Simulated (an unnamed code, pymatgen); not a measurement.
**Powder indexing, worked**

The list is the powder pattern of one crystalline phase, taken with neutrons of λ = 1.1545 Å (absorption by In left out). It contains Hf, In, S and Mg. Its calculated density is 4.45 g/cm³.

Calculated pattern (pymatgen): kinematic powder neutron diffraction, constant wavelength, bound coherent scattering lengths of natural elements, Lorentz factor 1/(sin² θ cos θ), nuclear scattering alone, no thermal factor. In this Laue class inequivalent planes fall at the same angle; a line is named by one strong member, which may differ between radiations. Listed are the 25 strongest lines between 1° and 55°.

```
2θ (°)   d (Å)      I
15.472  4.2885   33.8
20.231  3.2867   40.9
23.792  2.8003    9.4
23.976  2.7791   96.3
25.569  2.6087   16.9
25.626  2.6029  100.0
31.235  2.1442   40.3
31.426  2.1315   96.4
35.206  1.9088   61.9
35.421  1.8976   14.1
37.500  1.7958   17.4
37.662  1.7884    7.9
38.860  1.7353    7.7
41.130  1.6433   83.1
43.908  1.5440   18.9
44.194  1.5345   27.7
47.634  1.4295    6.4
47.935  1.4210   11.3
48.069  1.4173    5.1
48.169  1.4145   26.7
48.696  1.4001   27.2
49.091  1.3896   30.6
52.535  1.3043   96.2
52.660  1.3015   38.6
54.774  1.2549    5.5
```

**Task.** Index the lines, give the cell and say what the absences tell of the space group.

The lines index on hexagonal axes, where 1/d² = 4(h² + hk + k²)/(3a²) + l²/c². Least squares over the listed lines gives 4/(3a²) = 0.030858 and 1/c² = 0.006042 Å⁻².

```
2θ (°)  1/d² obs     hkl  1/d² calc
15.472   0.05438     003    0.05437
20.231   0.09257     110    0.09257
23.792   0.12752     104    0.12752
23.976   0.12947     021    0.12947
25.569   0.14695     113    0.14695
25.626   0.14760     202    0.14760
31.235   0.21750     006    0.21750
31.426   0.22011     024    0.22010
35.206   0.27447     205    0.27447
35.421   0.27772     300    0.27772
37.500   0.31008     116    0.31007
37.662   0.31267     214    0.31267
38.860   0.33209     303    0.33210
41.130   0.37030     220    0.37029
43.908   0.41946     027    0.41947
44.194   0.42467     223    0.42467
47.634   0.48937     009    0.48937
47.935   0.49521     306    0.49522
48.069   0.49782     134    0.49782
48.169   0.49977     401    0.49977
48.696   0.51010     208    0.51010
49.091   0.51789     042    0.51789
52.535   0.58779     226    0.58779
52.660   0.59039     404    0.59039
54.774   0.63502  1 0 10    0.63502
```

Cell: a = 6.5733 Å, c = 12.8654 Å; volume 481.4 Å³.

All indices obey -h+k+l=3n, so the lattice is rhombohedrally centred (R). The space group sets no further condition on zones or rows. Absences alone leave R3, R-3, R32, R3m and R-3m; intensities must choose among them.

The cell's mass is ρV/1.6605 = 1291 u, which 3 × HfMg3InS2 (430.35 u each) matches.

The pattern was computed from this structure, HfMg3InS2, R-3m (no. 166):

| site | atom | x | y | z |
| --- | --- | --- | --- | --- |
| 3a | Hf | 0 | 0 | 0 |
| 3b | In | 1/3 | 2/3 | 1/6 |
| 6c | S | 1/3 | 2/3 | 0.4765 |
| 9e | Mg | 1/2 | 1/2 | 0 |

A made-up structure: cell and coordinates come from a r2SCAN relaxation of a made-up starting structure.

Measured cost of the runs behind these results (HfMg3InS2), all on 4 threads of AMD EPYC 9B45 (Zen 5), shared host:

| program | run | level | atoms | k-mesh | cutoff | wall time |
| --- | --- | --- | --- | --- | --- | --- |
| pymatgen | neutron powder pattern | – | – | – | – | 0.8 s |
| unnamed code | cell relaxation | r2SCAN | 7 | 6×6×6 | 500 eV | 25 s |

[Logs are printed without paths, hosts, clocks, repeated set-up lines and the standing remarks that a program may print on its own settings, such as how far it seeks lower states.]

[A formula made up here can match a known compound.]
